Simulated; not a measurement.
**(InP)1(ZnSe)3 [001] superlattice, started as zinc blende: phonon inputs changed**

Wanted: the effect of changed and faulty phonon settings on (InP)1(ZnSe)3 [001] superlattice, started as zinc blende.

Program: an electronic-structure code. Level of theory: DFT PBE, scalar-relativistic, plane waves, PAW. Results are calculated unless marked as measured.

The structure was built from a prototype and need not be the compound's stable phase.

In doubt: the program warns that the response may not be converged on this k-mesh, which bears on the force constants and all frequencies.

## 1. The structure

The structure is orthorhombic, space group Pmm2 (No. 25). Conventional cell: a = 4.097 Å, b = 4.123 Å, c = 11.538 Å, α = 90.00°, β = 90.00°, γ = 90.00°. Nearest to In lie 2 P at 2.51 Å and 2 Se at 2.71 Å. Nearest to P lie 2 Zn at 2.38 Å and 2 In at 2.51 Å. Nearest to Se lie 4 Zn at 2.46 to 2.54 Å. Nearest to Se lie 4 Zn at 2.47 to 2.52 Å. Nearest to Se lie 2 Zn at 2.52 Å and 2 In at 2.71 Å. Nearest to Zn lie 2 P at 2.38 Å and 2 Se at 2.54 Å. Farther neighbours and most contacts between anions are not listed.

## 2. Zone-centre response

The cell comes from relaxations at this level that are not shown. The zone centre is the only wavevector solved here; it holds the modes that light can see, as far as symmetry allows. The response to a homogeneous field gives the Born charges and the dielectric tensor, and its change with displacement the Raman tensors.

input.yaml reads:

```yaml
crystal:
  lattice:
    - [2.9154206573, 2.9154206573, 0.0]
    - [-2.8973497494, 2.8973497494, 0.0]
    - [0.0, 0.0, 11.5377683427]
  atoms:
    - { symbol: In, position: [0.0, 0.0, 0.0179013688] }
    - { symbol: P, position: [0.5, 0.0, 0.1422009037] }
    - { symbol: Se, position: [0.0, 0.5, 0.3752887906] }
    - { symbol: Se, position: [0.5, 0.0, 0.6200673472] }
    - { symbol: Se, position: [0.0, 0.5, 0.8640950303] }
    - { symbol: Zn, position: [0.5, 0.5, 0.2471744682] }
    - { symbol: Zn, position: [0.0, 0.0, 0.4940834524] }
    - { symbol: Zn, position: [0.5, 0.5, 0.739188639] }
kpoints:
  mp_grid: { grid: [8, 8, 2] }
hamiltonian:
  xc: pbe
scf:
  occupations: { method: fixed }
output:
  eigenvalues: true
phonons:
  method: dfpt
  dielectric: true
  rigid_motions: translations
  raman: true
```

Started as:

```bash
$ dft run input.yaml --threads 8 --pin off --max-ram 14336MiB --backend cpu --events-out ev --progress --plain --runs-dir out
```

Numbers of over 12 decimals in the logs are rounded to 6 here.

Output:

```text
Engine: dft, x86_64-unknown-linux-gnu
Pseudopotentials: kind: paw
Pseudopotential: In, paw, valence charge 13, recommended cutoff 420 eV (normal), In.paw
Pseudopotential: P, paw, valence charge 5, recommended cutoff 420 eV (normal), P.paw
Pseudopotential: Se, paw, valence charge 16, recommended cutoff 420 eV (normal), Se.paw
Pseudopotential: Zn, paw, valence charge 12, recommended cutoff 420 eV (normal), Zn.paw
Functional definition: PBE
  parameter kappa = 0.804
  parameter beta = 0.066725
  exchange = pbe_x(kappa = kappa, mu = beta*pi^2/3)
  correlation = pbe_c(beta = beta)
Crystal: 8 atoms, lattice volume = 194.919 Å³
Basis set: ecut = 420 eV, 3823 PW (Γ), exchange–correlation on 60×60×160 points (8 copies of the dense FFT grid, shifted against one another)
Bands: 62, of which v1, the nominal top of the filled ones, is band 51 counted from 1 (50 counted from 0)
Symmetry: 4 space group operations
k-points: 68 of 128 (irreducible under 1 space group operation, time reversal used)
Non-local potential: In, projectors of the file, l = 0: 2, l = 1: 2, l = 2: 2, l = 3: 2
Non-local potential: P, projectors of the file, l = 0: 2, l = 1: 2, l = 2: 2
Non-local potential: Se, projectors of the file, l = 0: 2, l = 1: 2, l = 2: 3, l = 3: 1
Non-local potential: Zn, projectors of the file, l = 0: 2, l = 1: 2, l = 2: 3, l = 3: 1
PAW form: soft (Blöchl's): semilocal exchange-correlation on the pseudo side does not see the compensation charge
PAW one-centre angular grid: In, 590 points (default); XC on 64 Gauss nodes
PAW one-centre angular grid: P, 110 points (default); XC on 64 Gauss nodes
PAW one-centre angular grid: Se, 590 points (default); XC on 64 Gauss nodes
PAW one-centre angular grid: Zn, 590 points (default); XC on 64 Gauss nodes
Initial density: superposition of atomic densities (neutral atoms: chi_scale 0, normalization atom), corrected by the library's trained network
Initial wavefunctions: pseudopotential atomic-orbital guess
Functional: x = pbe(κ = 0.804, μ = 0.219515), c = pbe(β = 0.066725)
SCF iter   1: F=—  HF=-32722.427413 eV  |F-HF|=—  |Δ(HF+E_count)|=         —  Δρ=1.02e-3  dr2=4.32e-3  ethr=1.77e-3  ⟨swp⟩=5.6  Hψ=14627  notcnv=0  defer=592
preconditioner: auto → Resta (q_TF=auto, 2.449 Å⁻¹)  ε∞=4.9  [insulator: Δε(μ)=0.740 eV  Ē_g=11.451 eV  n_scr=56 (ndim 8)  ℏωp=22.6 eV  f_vac=0.101  ε∞_Penn≈4.9]
SCF iter   2: F=—  HF=-32722.422711 eV  |F-HF|=—  |Δ(HF+E_count)|=   4.70e-3  Δρ=5.76e-4  dr2=8.66e-4  ethr=4.24e-6  ⟨swp⟩=3.0  Hψ=8320  notcnv=0  defer=612
SCF iter   3: F=—  HF=-32722.422749 eV  |F-HF|=—  |Δ(HF+E_count)|=   3.78e-5  Δρ=1.98e-4  dr2=1.03e-4  ethr=8.49e-7  ⟨swp⟩=2.0  Hψ=6460  notcnv=0  defer=612
SCF iter   4: F=—  HF=-32722.422786 eV  |F-HF|=—  |Δ(HF+E_count)|=   3.75e-5  Δρ=1.16e-4  dr2=3.11e-5  ethr=1.01e-7  ⟨swp⟩=2.0  Hψ=6995  notcnv=0  defer=571
SCF iter   5: F=—  HF=-32722.422805 eV  |F-HF|=—  |Δ(HF+E_count)|=   1.87e-5  Δρ=7.39e-5  dr2=1.00e-5  ethr=3.04e-8  ⟨swp⟩=2.0  Hψ=6157  notcnv=0  defer=559
SCF iter   6: F=—  HF=-32722.422812 eV  |F-HF|=—  |Δ(HF+E_count)|=   6.35e-6  Δρ=2.22e-5  dr2=1.55e-6  ethr=9.82e-9  ⟨swp⟩=2.0  Hψ=5891  notcnv=0  defer=563
SCF iter   7: F=—  HF=-32722.422810 eV  |F-HF|=—  |Δ(HF+E_count)|=   1.13e-6  Δρ=1.03e-5  dr2=2.21e-7  ethr=1.52e-9  ⟨swp⟩=2.0  Hψ=7166  notcnv=0  defer=565
SCF iter   8: F=—  HF=-32722.422811 eV  |F-HF|=—  |Δ(HF+E_count)|=   3.20e-7  Δρ=4.57e-6  dr2=3.22e-8  ethr=2.17e-10  ⟨swp⟩=2.2  Hψ=7019  notcnv=0  defer=565
SCF iter   9: F=—  HF=-32722.422811 eV  |F-HF|=—  |Δ(HF+E_count)|=   3.09e-8  Δρ=3.04e-6  dr2=1.30e-8  ethr=3.16e-11  ⟨swp⟩=2.1  Hψ=5924  notcnv=0  defer=565
SCF iter  10: F=—  HF=-32722.422811 eV  |F-HF|=—  |Δ(HF+E_count)|=  8.19e-10  Δρ=6.54e-7  dr2=1.26e-9  ethr=1.27e-11  ⟨swp⟩=2.0  Hψ=5706  notcnv=0  defer=564
[...]
SCF 1 converged in 12 iterations: F = -32722.422811 eV  dr2 = 5.16e-11
  greatest PAW one-centre occupation: 1.000 electrons in one spin orbital (limit 2), on the Se atom at site 2 (counted from 0), in its partial waves of l = 2
DFPT response loops at Γ: preconditioner auto → Resta (q_TF=auto, 2.449 Å⁻¹)  ε∞=8.9 (no band partly filled); β = 1.00, the filter's whole step (`scf.mixing.beta` (0.50) is not read by the response loops at its default; to damp them type it under 1.00, their step now; it binds the ground state too); Broyden in place of MSR1
── the response to a field inside a basis, on 14×14×6 k-points: an SCF that follows is theirs, and a resumed run solves both again ──
Bands: 52, of which v1, the nominal top of the filled ones, is band 51 counted from 1 (50 counted from 0)
k-points: 147
Initial density: handed on by an earlier stage of this run
Initial wavefunctions: pseudopotential atomic-orbital guess (no wavefunctions were taken with the density)
Eigensolver: Dense (147 Hₖ)
[...]
preconditioner: auto → Resta (q_TF=auto, 2.449 Å⁻¹)  ε∞=7.1  [insulator: Δε(μ)=0.795 eV  Ē_g=9.160 eV  n_scr=56 (ndim 8)  ℏωp=22.6 eV  f_vac=0.097  ε∞_Penn≈7.1]
SCF iter   2: F=—  HF=-32722.152120 eV  |F-HF|=—  |Δ(HF+E_count)|=   2.96e-5  Δρ=2.53e-4  dr2=6.19e-5  ethr=2.36e-7
SCF iter   3: F=—  HF=-32722.152145 eV  |F-HF|=—  |Δ(HF+E_count)|=   2.53e-5  Δρ=1.40e-4  dr2=2.24e-5  ethr=6.07e-8
SCF iter   4: F=—  HF=-32722.152159 eV  |F-HF|=—  |Δ(HF+E_count)|=   1.42e-5  Δρ=2.96e-5  dr2=2.67e-6  ethr=2.20e-8
SCF iter   5: F=—  HF=-32722.152161 eV  |F-HF|=—  |Δ(HF+E_count)|=   1.56e-6  Δρ=1.30e-5  dr2=5.46e-7  ethr=2.62e-9
SCF iter   6: F=—  HF=-32722.152161 eV  |F-HF|=—  |Δ(HF+E_count)|=   5.19e-7  Δρ=1.09e-5  dr2=1.89e-7  ethr=5.36e-10
SCF iter   7: F=—  HF=-32722.152161 eV  |F-HF|=—  |Δ(HF+E_count)|=   3.42e-8  Δρ=4.20e-6  dr2=2.26e-8  ethr=1.86e-10
SCF iter   8: F=—  HF=-32722.152161 eV  |F-HF|=—  |Δ(HF+E_count)|=   1.91e-8  Δρ=1.42e-6  dr2=3.55e-9  ethr=2.22e-11
SCF iter   9: F=—  HF=-32722.152161 eV  |F-HF|=—  |Δ(HF+E_count)|=   7.76e-9  Δρ=4.84e-7  dr2=3.98e-10  ethr=3.48e-12
SCF iter  10: F=—  HF=-32722.152161 eV  |F-HF|=—  |Δ(HF+E_count)|=  2.69e-10  Δρ=3.22e-7  dr2=1.46e-10  ethr=1.00e-12
SCF iter  11: F=-32722.152161 eV  HF=-32722.152161 eV  |F-HF|=2.18e-11  |Δ(HF+E_count)|=    0.00e0  Δρ=9.95e-8  dr2=2.69e-11  ethr=1.00e-12
SCF 1 converged in 11 iterations: F = -32722.152161 eV  dr2 = 2.69e-11
  greatest PAW one-centre occupation: 1.000 electrons in one spin orbital (limit 2), on the Se atom at site 3 (counted from 0), in its partial waves of l = 2
[...]
k-point 2: bands = [... 47 lower, 5.2156, 5.5418, 6.0662, 6.2871, 8.0027, 9.0665, 9.6303, 9.8495, ... 7 higher]
  k-point 67: bands = [... 47 lower, 3.9664, 4.0947, 4.5251, 4.5312, 8.9352, 9.1845, 9.9436, 10.0412, ... 7 higher]
--- Phonons (Γ-DFPT): 16 representative perturbations + reference, on 68 of 128 k-points (Σ response iterations 65) ---
  k mesh reduced under 1 symmetry operation, with k and −k counted as one. Each operation leaves every solved perturbation unchanged. A smaller set is not considered because the run solves the response to a homogeneous field
  ASR residual: 1.987e-4 → 0.000e0 eV/Å²; symmetrization residual: 5.571e-5 eV/Å²
  ASR residual per site (eV/Å²): 1.97e-5 5.74e-5 1.33e-4 2.73e-5 6.93e-5 1.99e-4 5.47e-5 2.36e-5
  Γ frequencies (cm⁻¹): 0.00 0.00 0.00 52.26 53.02 58.81 62.31 70.14 71.83 103.39 112.94 158.16 169.58 175.19 178.99 179.55 185.49 200.80 205.92 207.96 218.18 304.54 313.28 336.91
  ε∞ (high-frequency dielectric tensor):
        8.655870     0.130488    -0.000000
        0.130488     8.655870    -0.000000
       -0.000000    -0.000000     8.588773
  ε⁰ (static dielectric tensor: ions relaxed, cell fixed):
       12.415262     0.173439    -0.000000
        0.173439    12.415262    -0.000000
       -0.000000    -0.000000    12.284345
  ε⁰ − ε∞ (ionic part):
        3.759392     0.042951    -0.000000
        0.042951     3.759392    -0.000000
       -0.000000    -0.000000     3.695572
  softest optical mode at Γ: 52.26 cm⁻¹; the repairs (sum rule, projections) moved no ω² at Γ by more than (3.62 cm⁻¹)²
  Born effective charges Z* (e; rows j = field, columns β = displacement):
    site 0:
         2.63232    0.02195   -0.00000
         0.02195    2.63232   -0.00000
         0.00000   -0.00000    2.45946
    site 1:
        -2.17421   -0.06293    0.00000
        -0.06293   -2.17421    0.00000
         0.00000    0.00000   -1.74028
    site 2:
        -2.24717    0.06744   -0.00000
         0.06744   -2.24717    0.00000
         0.00000    0.00000   -2.30192
    site 3:
        -2.21836    0.01398    0.00000
         0.01398   -2.21836    0.00000
         0.00000   -0.00000   -2.32589
    site 4:
        -2.27669    0.02709    0.00000
         0.02709   -2.27669    0.00000
         0.00000   -0.00000   -2.54502
    site 5:
         1.97928   -0.04677    0.00000
        -0.04677    1.97928   -0.00000
        -0.00000   -0.00000    1.84995
    site 6:
         2.16472   -0.03539    0.00000
        -0.03539    2.16472   -0.00000
        -0.00000   -0.00000    2.33567
    site 7:
         2.14012    0.01464    0.00000
         0.01464    2.14012   -0.00000
         0.00000   -0.00000    2.26803
  Z* charge neutrality: 3.879e-2 e pre-enforcement
  solved inside a basis spanned on kpoints, on 14×14×6 k-points transformed towards the longest dipole: ε∞ is read to err by 6.0e-2, Z* by 2.5e-2 e (field_mesh: kpoints solves on kpoints); Z* is corrected for what the basis lacks
  Raman tensors (in the event stream and the table raman_tensors.tsv): an entry may err by 3.0e0 Å², one of the second-order susceptibility by 1.3e1 pm/V (basis, points and sum rule); their sum over the sites missed zero by 1.867e-2 Å² ahead of its enforcement
  optical modes at Γ without the LO–TO term, one row a degenerate level:
      ω (cm⁻¹)  modes    IR ((D/Å)²/amu)  static Raman (Å⁴/amu)  depolarisation
         52.26      1             0.0551                 0.9769           0.750
         53.02      1             0.0050                15.3988           0.750
         58.81      1             0.0006                 0.6388           0.750
         62.31      1             0.0001                 7.5470           0.750
         70.14      1             0.0184                12.3486           0.750
         71.83      1             0.0057                22.0236           0.750
        103.39      1             0.0099                 7.9522           0.027
        112.94      1             0.1226                46.3703           0.015
        158.16      1             3.0846                 1.0707           0.750
        169.58      1             4.0089                 0.8284           0.750
        175.19      1             2.9308                13.7563           0.750
        178.99      1             2.9425                96.3694           0.051
        179.55      1             2.0279                28.9791           0.750
        185.49      1             3.0145                17.2839           0.022
        200.80      1             4.8842                93.2114           0.028
        205.92      1             5.6259                40.9757           0.750
        207.96      1             0.6911                26.5375           0.750
        218.18      1             0.0001                64.9894           0.518
        304.54      1             2.4660              2141.4311           0.063
        313.28      1             4.5490                 0.0373           0.750
        336.91      1             4.9941               491.0138           0.750
  optical modes at Γ + LO–TO along q̂ = [1.0000, 0.0000, 0.0000]:
      ω (cm⁻¹)  modes    IR ((D/Å)²/amu)  static Raman (Å⁴/amu)  depolarisation
         52.48      1             0.0418                 2.4837           0.750
         53.05      1             0.0031                14.1013           0.750
         58.82      1             0.0004                 0.5862           0.750
         62.31      1             0.0001                 7.6502           0.750
         70.20      1             0.0131                11.1703           0.750
         71.85      1             0.0042                20.8497           0.750
        103.39      1             0.0099                 7.9522           0.027
        112.94      1             0.1226                46.3703           0.015
        160.41      1             3.0395                 4.8641           0.750
        171.97      1             0.2431                 9.5602           0.750
        177.65      1             0.3477                 4.3776           0.750
        178.99      1             2.9425                96.3694           0.051
        185.49      1             3.0145                17.2839           0.022
        186.36      1             6.5081                10.2469           0.750
        200.80      1             4.8842                93.2114           0.028
        207.71      1             0.0172                 3.9268           0.750
        218.18      1             0.0001                64.9894           0.518
        219.50      1             6.4990               249.9050           0.750
        304.54      1             2.4660              2141.4311           0.063
[...]
optical modes at Γ + LO–TO along q̂ = [0.0000, 1.0000, 0.0000]:
      ω (cm⁻¹)  modes    IR ((D/Å)²/amu)  static Raman (Å⁴/amu)  depolarisation
[...]
optical modes at Γ + LO–TO along q̂ = [0.0000, 0.0000, 1.0000]:
      ω (cm⁻¹)  modes    IR ((D/Å)²/amu)  static Raman (Å⁴/amu)  depolarisation
[...]
169.58      1             4.0089                 0.8284           0.750
        175.19      1             2.9308                13.7563           0.750
        179.55      1             2.0279                28.9791           0.750
        181.35      1             0.1127                48.7398           0.160
        191.04      1             0.5256                17.2559           0.145
        205.92      1             5.6259                40.9757           0.750
        207.96      1             0.6911                26.5375           0.750
        218.18      1             0.0006                67.6662           0.503
        224.30      1             8.6599               698.5999           0.136
        311.18      1             4.0916              2171.4707           0.166
        313.28      1             4.5490                 0.0373           0.750
        336.91      1             4.9941               491.0138           0.750
[key lines of the parts left out:]
SCF converged after 12 iterations
Free energy (F): -32722.422811 eV
Fermi energy:    6.439233 eV
```

It took 23 min on 8 threads of Intel Xeon Platinum 8488C (Sapphire Rapids), shared host; peak memory 6.3 GiB.

In the SCF lines HF is the Harris–Foulkes energy and dr2 the Hartree energy of the density residual, in eV; the loop may stop once dr2 is under the threshold and the program's other checks hold. Hψ counts applications of the Hamiltonian.

This step gave:

```
gap on the k-mesh                                       : 0.7534 eV
volume per atom                                         : 24.36 Å³
sum-rule residual before enforcement                    : 1.99e-4 eV/Å²
miss of the charge sum rule                             : 0.03879 e
estimated error of the dielectric tensor                : 0.06014
estimated error of the Born charges                     : 0.02477 e
point group                                             : mm2
highest optical mode at the zone centre (no LO-TO term) : 336.9 cm⁻¹
lowest optical zone-centre mode                         : 52.26 cm⁻¹
mean high-frequency dielectric constant                 : 8.634
largest Born charge (third of the trace)                : 2.575 e
mean static dielectric constant                         : 12.37
top of the zone-centre spectrum with the field          : 343.4 cm⁻¹
```

Without the LO-TO term. Patterns of degenerate modes are one choice out of their space. The modes at Γ (shares of kinetic energy by element, %):

| mode | frequency (cm⁻¹) | symmetry | In % | P % | Se % | Zn % |
| --- | --- | --- | --- | --- | --- | --- |
| 1 | 0.0 | acoustic | 20 | 5 | 41 | 34 |
| 2 | 0.0 | acoustic | 20 | 5 | 41 | 34 |
| 3 | 0.0 | acoustic | 20 | 5 | 41 | 34 |
| 4 | 52.3 | B1 | 47 | 0 | 33 | 20 |
| 5 | 53.0 | B2 | 24 | 6 | 28 | 42 |
| 6 | 58.8 | B2 | 6 | 1 | 36 | 57 |
| 7 | 62.3 | B1 | 1 | 6 | 34 | 60 |
| 8 | 70.1 | B2 | 33 | 5 | 24 | 38 |
| 9 | 71.8 | B1 | 4 | 14 | 14 | 68 |
| 10 | 103.4 | A1 | 34 | 3 | 41 | 21 |
| 11 | 112.9 | A1 | 2 | 4 | 43 | 51 |
| 12 | 158.2 | B1 | 28 | 0 | 70 | 1 |
| 13 | 169.6 | B2 | 0 | 0 | 54 | 46 |
| 14 | 175.2 | B2 | 0 | 0 | 57 | 43 |
| 15 | 179.0 | A1 | 1 | 0 | 34 | 65 |
| 16 | 179.6 | B2 | 0 | 0 | 59 | 40 |
| 17 | 185.5 | A1 | 24 | 0 | 42 | 34 |
| 18 | 200.8 | A1 | 1 | 3 | 51 | 45 |
| 19 | 205.9 | B1 | 0 | 0 | 51 | 49 |
| 20 | 208.0 | B1 | 0 | 0 | 57 | 43 |
| 21 | 218.2 | A1 | 7 | 0 | 47 | 45 |
| 22 | 304.5 | A1 | 10 | 84 | 1 | 5 |
| 23 | 313.3 | B1 | 0 | 75 | 0 | 25 |
| 24 | 336.9 | B2 | 17 | 83 | 0 | 0 |

Displacements in mode 4 (52.3 cm⁻¹), the largest set to 1:
```
In1  1.00 -1.00  0.00
P2   0.04 -0.04  0.00
Se3 -0.54  0.54  0.00
Se4 -0.54  0.54  0.00
Se5  0.65 -0.65  0.00
Zn6 -0.02  0.02  0.00
Zn7 -0.65  0.65  0.00
Zn8 -0.59  0.59  0.00
```

Displacements in mode 9 (71.8 cm⁻¹), the largest set to 1:
```
In1  0.23 -0.23  0.00
P2  -0.82  0.82  0.00
Se3  0.49 -0.49  0.00
Se4 -0.15  0.15  0.00
Se5  0.12 -0.12  0.00
Zn6 -1.00  1.00  0.00
Zn7  0.69 -0.69  0.00
Zn8 -0.26  0.26  0.00
```

Before it was imposed, the acoustic sum rule was missed by 2.0e-4 eV/Å² and the charge sum rule by 0.039 e. The charge miss is large and points to the mesh or the basis. The lowest optical mode is real, 52.3 cm⁻¹.

The log warns of the k mesh: “the force constants stand on the 8×8×2 k-mesh, whose period is 7.83 times the interband length at k = (0.0000, 0.0000, 0.0000), direct gap 0.753 eV, under 14: take them and everything formed from them as unconverged”.

## 3. Test: a supercell key

The change under test: a supercell key. Against the base run the input also has no field response, no Raman tensors and a cap on SCF iterations.

Edit input.yaml of step 2 so:

```diff
@@ -20,2 +20,3 @@
   occupations: { method: fixed }
+  max_iter: 50
 output:
@@ -24,4 +25,2 @@
   method: dfpt
-  dielectric: true
-  rigid_motions: translations
-  raman: true
+  supercell: [2, 2, 2]
```

Output:

```text
Error: invalid value for `phonons.supercell`: set with method: dfpt — a finite-displacement knob: the key is read under method: fd alone, which displaces atoms in that supercell; dfpt displaces nothing. How far the force constants reach is set under fd by supercell's repeats or qmesh's divisions, and under dfpt by the divisions of qmesh, the mesh of wave vectors that it solves, the costly one; without qmesh dfpt forms no density of states and no thermodynamic sums. Remove supercell
```

The job ended after 0.02 s (8 threads; peak memory 0.038 GiB).

The input was rejected at the start.

The program's message: “Error: invalid value for `phonons.supercell`: set with method: dfpt — a finite-displacement knob: the key is read under method: fd alone, which displaces atoms in that supercell; dfpt displaces nothin …”

The fault put into the input: a supercell asked of linear response.

## 4. Results

```json
{"highest optical mode at the zone centre (no LO-TO term), base": "337 cm⁻¹", "lowest optical zone-centre mode, base": "52.3 cm⁻¹"}
```

What this shows: With a supercell key the run was refused at the start: a supercell asked of linear response. With the field response the log warns that the k mesh is coarse for the force constants too, so the frequencies may not be converged. The starting cell was built on a prototype and not taken from a measurement, so the phase need not exist. These are harmonic frequencies at zero temperature: anharmonic shifts, linewidths and thermal expansion are left out.

[Logs are printed without paths, hosts, clocks, repeated set-up lines and the standing remarks that a program may print on its own settings, such as how far it seeks lower states.]

[Hosts, paths, dates, database ids (printed as entryN), source tags and the programs' standing remarks are cut or masked in the printed files.]
